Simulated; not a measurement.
# Calculated records

```xyz
3
Lattice="2.289 0.000 0.000 -1.144 1.982 0.000 0.000 0.000 3.917" Properties=species:S:1:pos:R:3 pbc="T T T" subject="Lattice dynamics of BeH2 (model cell, started as CdI2 type)" method="DFT LDA, scalar-relativistic, plane waves, PAW" program="unnamed code" settings_of_one_run="cutoff 420 eV, 12×12×8 k-mesh, 6×6×4 q-mesh, fixed occupations" cost="6 runs, 94 s in all on 8 threads of Arm Neoverse V1, shared host (the runs of this entry)" notes="The structure was built from a prototype and need not be the compound’s stable phase. The program’s warnings: phonon interpolation lacks quadrupole term and rigid motions above zero. The program warns that the interpolation holds no quadrupole term, so branches close to Γ can be off in this crystal. The starting cell was built on a prototype and not taken from a measurement, so the phase need not exist. These are harmonic frequencies at zero temperature: anharmonic shifts, linewidths and thermal expansion are left out." space_group_after_relaxation_within_0p01_a="P-3m1" volume_per_atom="5.92 Å³" gap_on_the_k_mesh="3.59 eV" highest_optical_mode_at_the_zone_centre_no_lo_to_term="1383 cm⁻¹" top_of_the_zone_centre_spectrum_with_the_field="1383 cm⁻¹" lowest_optical_zone_centre_mode="765 cm⁻¹" mean_high_frequency_dielectric_constant="5.88" mean_static_dielectric_constant="15.4" largest_born_charge_third_of_the_trace="1.68 e" lowest_mode_on_the_q_mesh_acoustic_modes_at_gamma_apart="48.2 cm⁻¹" highest_frequency_on_the_path_or_at_a_solved_wavevector="1453 cm⁻¹" zero_point_energy_per_atom="177 meV" heat_capacity_at_300_k="7.86 J/(mol atoms K)" vibrational_entropy_at_300_k="5.42 J/(mol atoms K)" debye_temperature_second_moment="1932 K" imaginary_modes_on_the_6x6x4_q_mesh="none"
Be    0.000    0.000    0.000
H     0.000    1.321    0.879
H     1.144    0.661    3.038
```

[Logs are printed without paths, hosts, clocks, repeated set-up lines and the standing remarks that a program may print on its own settings, such as how far it seeks lower states.]

[Hosts, paths, dates, database ids (printed as entryN), source tags and the programs' standing remarks are cut or masked in the printed files.]
